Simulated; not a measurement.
# Scatterers in a B chain started as a zigzag, part 2 of 3

Which defect blocks the current most, and in which spin?

DFT LDA, plane waves, PAW; relaxation of a chain's period (the session's first sound run).

So far. Step 2 (Relaxation of atoms and period): The cell's length comes to 3.079 Å with no moment. The two atoms stand evenly on a line, so the true period is half of it.

## 3. The wire at its relaxed period

This step: DFT LDA, plane waves, PAW; channels and complex bands of a perfect chain.

At the relaxed period the Bloch states of the perfect chain are found at each energy: those that move forward count the open channels, and those that decay describe how a disturbance dies away inside the wire itself. An energy step of 0.035 eV is under the 0.039 eV that the program asks for its thermal average at 300 K.

Contents of input.yaml:

```yaml
crystal:
  lattice:
    - [9.0, 0.0, 0.0]
    - [0.0, 7.5, 0.0]
    - [0.0, 0.0, 3.0785731962]
  atoms:
    - { symbol: B, position: [0.499993547, 0.5, 0.0] }
    - { symbol: B, position: [0.500006453, 0.5, 0.5] }
kpoints:
  mp_grid: { grid: [1, 1, 26] }
scf:
  occupations: { method: fermi_dirac, width: 0.05 }
hamiltonian:
  xc: lda
output:
  transmission:
    e_range: [-2, 2]
    de: 0.035
    kmesh: [1, 1]
    reduced_basis: true
    leads: [[0, 0]]
```

Run with:

```bash
> dft run input.yaml --threads 4 --pin off --max-ram 8192MiB --backend cpu --events-out ev --progress --plain --runs-dir out
```

Numbers of over 12 decimals in the logs are rounded to 6 here.

What it wrote:

```text
Warning: the atoms were moved onto the symmetric positions of the space group found under crystal.symmetry.tolerance 1.0e-5 (fractional; no operation is sought that the atoms, as they stand in a round, miss by more than twice it, and no atom is moved by as much as it), and the run uses the moved positions. Before a round's move an operation carried an atom to 1.16e-4 Å from where it should land, the largest such dist [...]
[...]
Crystal: 2 atoms, lattice volume = 207.804 Å³
Basis set: ecut = 420 eV, 4049 PW (Γ)
Bands: 7, of which v1, the nominal top of the filled ones, is band 3 counted from 1 (2 counted from 0)
Symmetry: 16 space group operations
[...]
k-points: 14 of 26
[...]
SCF iter   1: F=—  HF=-295.470376 eV  |F-HF|=—  |Δ(HF+E_count)|=         —  Δρ=3.51e-3  dr2=1.25e-2  ethr=1.77e-3  ⟨swp⟩=5.0  Hψ=793  notcnv=0
[...]
SCF iter   6: F=-295.474235 eV  HF=-295.474235 eV  |F-HF|=8.47e-12  |Δ(HF+E_count)|=   3.75e-9  Δρ=1.04e-7  dr2=3.53e-11  ethr=8.27e-11  ⟨swp⟩=3.6  Hψ=506  notcnv=0
SCF 1 converged in 6 iterations: F = -295.474235 eV  dr2 = 3.53e-11
[...]
transmission: 4 of 24 steps passed
transmission: 8 of 24 steps passed
[...]
transmission: 24 of 24 steps passed
SCF converged after 6 iterations
Free energy (F): -295.474235 eV
[...]
Internal energy: -295.467916 eV  (E = F + TS)
E sigma→0 (E₀):  -295.471075 eV
Entropy (-TS):   -0.006319 eV (-3.160 meV/atom)
Fermi energy:    -4.970360 eV
[...]
--- Band table (eV; the first three rows and the last of 14) ---
[...]
--- Transmission ---
  basis      : 595 plane waves across, 4 finite elements along
  points     : 1, standing for a mesh of 1 x 1
  filling    : by the input's occupations and mesh, since the crystals that have channels conduct as metals do. If one of these is a semiconductor, that mesh has misplaced its level
  energies   : 115 from -2.000000 to 1.990000 eV about the Fermi level, 0.035000 eV apart; the leads are filled to 0.000000 eV, and channels, transmission and decay are at -0.005000 eV
  crystal 0  : B2, at the sites [0, 0], period 3.0786 Å: whole cells are its period
    offset         : up to 0.0000 Å between an atom of the period and one for which it stands
    filled         : 5.4 meV over the level at which it is neutral
    channels       : 2.000000e0 a spin
    conductance    : 2.2957e14 S/m² at 300 K; may be off by some 0.0 % by where its bands' edges are placed, 0.0 % from the distance to neutral
```

It took 7.5 s on 4 threads of Intel Xeon Platinum 8259CL at 2.50GHz (Skylake/Cascade Lake), shared host; peak memory 0.49 GiB; 25 s of CPU time.

Reading the cycles: dr2 is the Hartree energy of the density residual (eV), the measure of convergence; HF is the Harris–Foulkes estimate of the energy, which meets the free energy F at convergence.

Numbers from this step:

| Property | Result |
| --- | --- |
| energy at zero smearing | -295.4711 eV |
| channels at the energy nearest the Fermi level, one spin | 2 |
| conductance of the lead as this run defines it | 2.000 G₀ |
| band gap | 0 eV |

Open channels of the lead, one spin against energy, zero at the Fermi level:

```
energy (eV)  open channels of the lead, one spin
     -0.985                                    0
     -0.915                                    2
     -0.810                                    2
     -0.705                                    2
     -0.600                                    2
     -0.495                                    2
     -0.390                                    2
     -0.285                                    2
     -0.215                                    2
     -0.110                                    2
     -0.005                                    2
      0.100                                    2
      0.205                                    2
      0.310                                    2
      0.415                                    2
      0.485                                    2
      0.590                                    2
      0.695                                    2
      0.800                                    2
      0.905                                    2
      1.010                                    2
      1.115                                    2
      1.185                                    2
      1.290                                    2
      1.395                                    2
      1.500                                    2
      1.605                                    2
      1.710                                    2
      1.815                                    2
      1.885                                    2
```

The slowest values at each energy, most degenerate partners merged, listed up to 1.5 1/Å. The Im kz of the slowest decaying states by energy, zero at the Fermi level:

```
energy (eV)  decay 1 (Å⁻¹)  decay 2 (Å⁻¹)  decay 3 (Å⁻¹)  decay 4 (Å⁻¹)
     -2.000          0.285          0.533          0.535           1.38
     -1.790          0.340          0.477          0.479           1.36
     -1.615          0.378          0.424          0.426           1.35
     -1.405          0.350          0.352          0.417           1.33
     -1.195          0.255          0.258          0.450           1.30
     -0.985         0.0859         0.0959          0.479           1.28
     -0.810          0.501           1.26           1.40           1.44
     -0.600          0.524           1.24           1.38           1.42
     -0.390          0.545           1.22           1.36           1.40
     -0.215          0.561           1.20           1.35           1.38
     -0.005          0.578           1.17           1.32           1.36
      0.205          0.593           1.15           1.30           1.34
      0.415          0.607           1.12           1.28           1.32
      0.590          0.617           1.10           1.26           1.30
      0.800          0.628           1.08           1.24           1.28
      1.010          0.638           1.05           1.22           1.26
      1.185          0.645           1.03           1.20           1.24
      1.395          0.653          0.999           1.18           1.22
      1.605          0.659          0.970           1.15           1.19
      1.815          0.665          0.941           1.13           1.17
```

By hand: the program gives 2.2957 × 10^14 S/m² over the cell's cross-section of 67.50 Å² = 6.750 × 10^-19 m², so one cell conducts 1.550 × 10^-4 S. Divided by G0 = 2e²/h = 7.748 × 10^-5 S this is 2.00 G0, a resistance of 6.45 kΩ.

At the computed energy nearest the Fermi level there are 2 channels a spin, and the thermal average gives 2.00 G₀.

## 4. Relaxing the junction

This step: DFT LDA, plane waves, PAW; relaxation of a junction in a chain, ends held.

System of this step: B chain started as a zigzag, H placed at the side, top site. The cell holds 19 atoms: 18 B and 1 H. Its edges and angles: a = 9.000 Å, b = 7.500 Å, c = 27.707 Å, α = 90.0°, β = 90.0°, γ = 90.0°. Regions: held atoms, 12 atoms (12 B); free atoms, 7 atoms (6 B and 1 H). Vacuum lies along a and b. The structure's axis is c.

7 atoms at the defect are free to relax, while 12 stay where the perfect chain has them, so that the ends still repeat as a lead.

Contents of input.yaml:

```yaml
crystal:
  lattice:
    - [9.0, 0.0, 0.0]
    - [0.0, 7.5, 0.0]
    - [0.0, 0.0, 27.7071587659]
  atoms:
    - { symbol: B, position: [0.499993547, 0.5, 0.0] }
    - { symbol: B, position: [0.500006453, 0.5, 0.055555556] }
    - { symbol: B, position: [0.499993547, 0.5, 0.111111111] }
    - { symbol: B, position: [0.500006453, 0.5, 0.166666667] }
    - { symbol: B, position: [0.499993547, 0.5, 0.222222222] }
    - { symbol: B, position: [0.500006453, 0.5, 0.277777778] }
    - { symbol: B, position: [0.499993547, 0.5, 0.333333333] }
    - { symbol: B, position: [0.500006453, 0.5, 0.388888889] }
    - { symbol: B, position: [0.499993547, 0.5, 0.444444444] }
    - { symbol: B, position: [0.500006453, 0.5, 0.5] }
    - { symbol: B, position: [0.499993547, 0.5, 0.555555556] }
    - { symbol: B, position: [0.500006453, 0.5, 0.611111111] }
    - { symbol: B, position: [0.499993547, 0.5, 0.666666667] }
    - { symbol: B, position: [0.500006453, 0.5, 0.722222222] }
    - { symbol: B, position: [0.499993547, 0.5, 0.777777778] }
    - { symbol: B, position: [0.500006453, 0.5, 0.833333333] }
    - { symbol: B, position: [0.499993547, 0.5, 0.888888889] }
    - { symbol: B, position: [0.500006453, 0.5, 0.944444444] }
    - { symbol: H, position: [0.499993547, 0.648733333, 0.444444444] }
kpoints:
  mp_grid: { grid: [1, 1, 3] }
scf:
  occupations: { method: fermi_dirac, width: 0.05 }
hamiltonian:
  xc: lda
relax:
  constraints: [{ sites: [0, 1, 2, 3, 4, 5, 12, 13, 14, 15, 16, 17] }]
  f_tol: 0.03
  max_steps: 40
```

What it wrote:

```text
[...]
Warning: crystal.symmetry: narrowed to the stabiliser of the relax constraints — unitary ops 4 → 2; lowered at sites 5, 11 (the operations that carried what is held of a site onto what its image site leaves free; the constrained walk keeps no symmetry that its constraints do not admit)
[...]
Crystal: 19 atoms, lattice volume = 1870.233 Å³
Basis set: ecut = 420 eV, 36591 PW (Γ)
Bands: 47, of which v1, the nominal top of the filled ones, is band 28 counted from 1 (27 counted from 0)
Symmetry: 2 space group operations
k-points: 2 of 3 (time reversal used)
[...]
SCF iter   1: F=—  HF=-2675.105934 eV  |F-HF|=—  |Δ(HF+E_count)|=         —  Δρ=4.33e-3  dr2=7.44e-1  ethr=1.77e-3  ⟨swp⟩=13.0  Hψ=524  notcnv=0  defer=9
[...]
SCF iter   6: F=-2675.075627 eV  HF=-2675.075631 eV  |F-HF|=3.11e-6  |Δ(HF+E_count)|=   5.82e-6  Δρ=1.05e-5  dr2=5.16e-6  ethr=4.09e-8  ⟨swp⟩=4.0  Hψ=267  notcnv=0
SCF 1 converged in 6 iterations: F = -2675.075627 eV  dr2 = 5.16e-6
[...]
relax step   1: F+E_penalty+E_count = -2675.07562744 eV  Δ(F+E_penalty+E_count) = +0.000e0 eV  max|allowed force component| = 3.633e0 eV/Å  Δτ_max = 0.0000 Å  (6 SCF iters, dr2 threshold 2.25e-5 eV, accepted)
[...]
SCF iter   4: F=-2675.301782 eV  HF=-2675.301780 eV  |F-HF|=1.74e-6  |Δ(HF+E_count)|=   4.54e-5  Δρ=2.32e-5  dr2=1.52e-5  ethr=1.82e-7  ⟨swp⟩=3.0  Hψ=331  notcnv=0
SCF 2 converged in 4 iterations: F = -2675.301782 eV  dr2 = 1.52e-5
[...]
relax step   2: F+E_penalty+E_count = -2675.30178153 eV  Δ(F+E_penalty+E_count) = -2.262e-1 eV  max|allowed force component| = 1.288e0 eV/Å  Δτ_max = 0.0654 Å  (4 SCF iters, dr2 threshold 1.00e-4 eV, accepted)
SCF iter   1: F=—  HF=-2675.372161 eV  |F-HF|=—  |Δ(HF+E_count)|=         —  Δρ=2.27e-3  dr2=1.03e-1  ethr=2.43e-3  ⟨swp⟩=5.0  Hψ=249  notcnv=0  defer=17
[...]
SCF iter   4: F=-2675.347568 eV  HF=-2675.347570 eV  |F-HF|=1.98e-6  |Δ(HF+E_count)|=   4.18e-5  Δρ=1.93e-5  dr2=1.37e-5  ethr=1.82e-7  ⟨swp⟩=3.0  Hψ=308  notcnv=0
SCF 3 converged in 4 iterations: F = -2675.347568 eV  dr2 = 1.37e-5
relax step   3: F+E_penalty+E_count = -2675.34756827 eV  Δ(F+E_penalty+E_count) = -4.579e-2 eV  max|allowed force component| = 1.818e-1 eV/Å  Δτ_max = 0.0649 Å  (4 SCF iters, dr2 threshold 1.00e-4 eV, accepted)
[...]
relax step   4: F+E_penalty+E_count = -2675.34921798 eV  Δ(F+E_penalty+E_count) = -1.650e-3 eV  max|allowed force component| = 3.959e-2 eV/Å  Δτ_max = 0.0279 Å  (5 SCF iters, dr2 threshold 2.07e-6 eV, accepted)
[...]
relax step   5: F+E_penalty+E_count = -2675.34948126 eV  Δ(F+E_penalty+E_count) = -2.633e-4 eV  max|allowed force component| = 1.235e-2 eV/Å  Δτ_max = 0.0261 Å  (6 SCF iters, accepted)
SCF iter   1: F=—  HF=-2675.355401 eV  |F-HF|=—  |Δ(HF+E_count)|=         —  Δρ=1.14e-3  dr2=2.05e-2  ethr=3.64e-4  ⟨swp⟩=4.5  Hψ=220  notcnv=0  defer=20
[...]
SCF iter   6: F=-2675.349604 eV  HF=-2675.349604 eV  |F-HF|=1.02e-8  |Δ(HF+E_count)|=   3.99e-8  Δρ=7.89e-7  dr2=2.68e-8  ethr=1.82e-10  ⟨swp⟩=4.5  Hψ=271  notcnv=0
SCF 6 converged in 6 iterations: F = -2675.349604 eV  dr2 = 2.68e-8
relax step   6: F+E_penalty+E_count = -2675.34960400 eV  Δ(F+E_penalty+E_count) = -1.227e-4 eV  max|allowed force component| = 2.451e-2 eV/Å  Δτ_max = 0.0306 Å  (6 SCF iters, accepted)
SCF converged after 6 iterations
Free energy (F): -2675.349604 eV
[...]
Internal energy: -2675.272838 eV  (E = F + TS)
E sigma→0 (E₀):  -2675.311221 eV
Entropy (-TS):   -0.076766 eV (-4.040 meV/atom)
Fermi energy:    -4.920814 eV
[...]
--- Forces (eV/Å), atoms counted from 1 ---
  atom   1  B      0.00000000    -0.00017123     0.09425675
  atom   2  B      0.00000000     0.00029163     0.00635062
  atom   3  B      0.00000000     0.00055152    -0.12094064
  atom   4  B      0.00000000    -0.00697066    -0.02059266
  atom   5  B      0.00000000     0.03182663     0.23553214
  atom   6  B      0.00000000    -0.02745919    -0.09920570
  atom   7  B      0.00000000    -0.00193289     0.00764025
  atom   8  B      0.00000000     0.00795605    -0.01151468
  atom   9  B      0.00000000    -0.02451396    -0.00260499
  atom  10  B      0.00000000     0.00880028     0.01025774
  atom  11  B      0.00000000    -0.00118534    -0.00582505
  atom  12  B      0.00000000    -0.00229503    -0.00006050
  atom  13  B      0.00000000    -0.00512864    -0.13689037
  atom  14  B      0.00000000     0.01050957     0.01633545
  atom  15  B      0.00000000    -0.00214021     0.12528298
  atom  16  B      0.00000000     0.00020606    -0.00561216
  atom  17  B      0.00000000     0.00006081    -0.09484574
  atom  18  B      0.00000000     0.00001668    -0.00029245
  atom  19  H      0.00000000     0.01151932     0.00270557
  max |Σ_I F_I| component: 5.86e-5 eV/Å
--- Relaxed structure (6 steps of the walk, 6 accepted, 0 SCFs on fresh bases) ---
  F+E_penalty+E_count = -2675.34960400 eV   max|allowed force component| = 2.451e-2 eV/Å
  atoms:
    - { symbol: B, position: [0.5, 0.5, -7.894734920623876e-11] }
    - { symbol: B, position: [0.5, 0.5, 0.055556] }
    - { symbol: B, position: [0.5, 0.5, 0.111111] }
    - { symbol: B, position: [0.5, 0.5, 0.166667] }
    - { symbol: B, position: [0.5, 0.5, 0.222222] }
    - { symbol: B, position: [0.5, 0.5, 0.277778] }
    - { symbol: B, position: [0.5, 0.492887, 0.333105] }
    - { symbol: B, position: [0.5, 0.474299, 0.389150] }
    - { symbol: B, position: [0.5, 0.476275, 0.444500] }
    - { symbol: B, position: [0.5, 0.472064, 0.499835] }
    - { symbol: B, position: [0.5, 0.489201, 0.555918] }
    - { symbol: B, position: [0.5, 0.496881, 0.611242] }
    - { symbol: B, position: [0.5, 0.5, 0.666667] }
    - { symbol: B, position: [0.5, 0.5, 0.722222] }
    - { symbol: B, position: [0.5, 0.5, 0.777778] }
    - { symbol: B, position: [0.5, 0.5, 0.833333] }
    - { symbol: B, position: [0.5, 0.5, 0.888889] }
    - { symbol: B, position: [0.5, 0.5, 0.944444] }
    - { symbol: H, position: [0.5, 0.644146, 0.444792] }
```

Wall time 19 s (4 threads); peak memory 1.3 GiB; 67 s of CPU time.

Relaxation path:

```
step  energy less that of the first step (eV)  largest force component (eV/Å)
   1                                   0.0000                          3.6326
   2                                  -0.2262                          1.2882
   3                                  -0.2719                          0.1818
   4                                  -0.2736                          0.0396
   5                                  -0.2739                          0.0123
   6                                  -0.2740                          0.0245
```

The atoms that moved most (Å):

```
atom     dx      dy      dz  length
 B10  0.000  -0.210  -0.005   0.210
  B8  0.000  -0.193   0.007   0.193
  B9  0.000  -0.178   0.002   0.178
 B11  0.000  -0.081   0.010   0.082
  B7  0.000  -0.053  -0.006   0.054
 H19  0.000  -0.034   0.010   0.036
 B12  0.000  -0.023   0.004   0.024
```

Final coordinates:

```cif
data_structure
_symmetry_space_group_name_H-M 'P 1'
_symmetry_Int_Tables_number 1
_cell_length_a 9.0000
_cell_length_b 7.5000
_cell_length_c 27.7072
_cell_angle_alpha 90.000
_cell_angle_beta 90.000
_cell_angle_gamma 90.000
_cell_volume 1870.23
loop_
_atom_site_label
_atom_site_type_symbol
_atom_site_fract_x
_atom_site_fract_y
_atom_site_fract_z
_atom_site_occupancy
B1 B 0.50000 0.50000 0.00000 1
B2 B 0.50000 0.50000 0.05556 1
B3 B 0.50000 0.50000 0.11111 1
B4 B 0.50000 0.50000 0.16667 1
B5 B 0.50000 0.50000 0.22222 1
B6 B 0.50000 0.50000 0.27778 1
B7 B 0.50000 0.49289 0.33311 1
B8 B 0.50000 0.47430 0.38915 1
B9 B 0.50000 0.47627 0.44450 1
B10 B 0.50000 0.47206 0.49983 1
B11 B 0.50000 0.48920 0.55592 1
B12 B 0.50000 0.49688 0.61124 1
B13 B 0.50000 0.50000 0.66667 1
B14 B 0.50000 0.50000 0.72222 1
B15 B 0.50000 0.50000 0.77778 1
B16 B 0.50000 0.50000 0.83333 1
B17 B 0.50000 0.50000 0.88889 1
B18 B 0.50000 0.50000 0.94444 1
H19 H 0.50000 0.64415 0.44479 1
```

Numbers from this step:

| Quantity | Value |
| --- | --- |
| energy at zero smearing | -2675.3112 eV |

The largest force component on a free atom ends at 0.025 eV/Å, under the limit of 0.03. H ends nearest to B at 1.26 Å.

(Part 2 of 3 ends here.)

[Logs are printed without paths, hosts, clocks, repeated set-up lines and the standing remarks that a program may print on its own settings, such as how far it seeks lower states.]

[Hosts, paths, dates, database ids (printed as entryN), source tags and the programs' standing remarks are cut or masked in the printed files.]
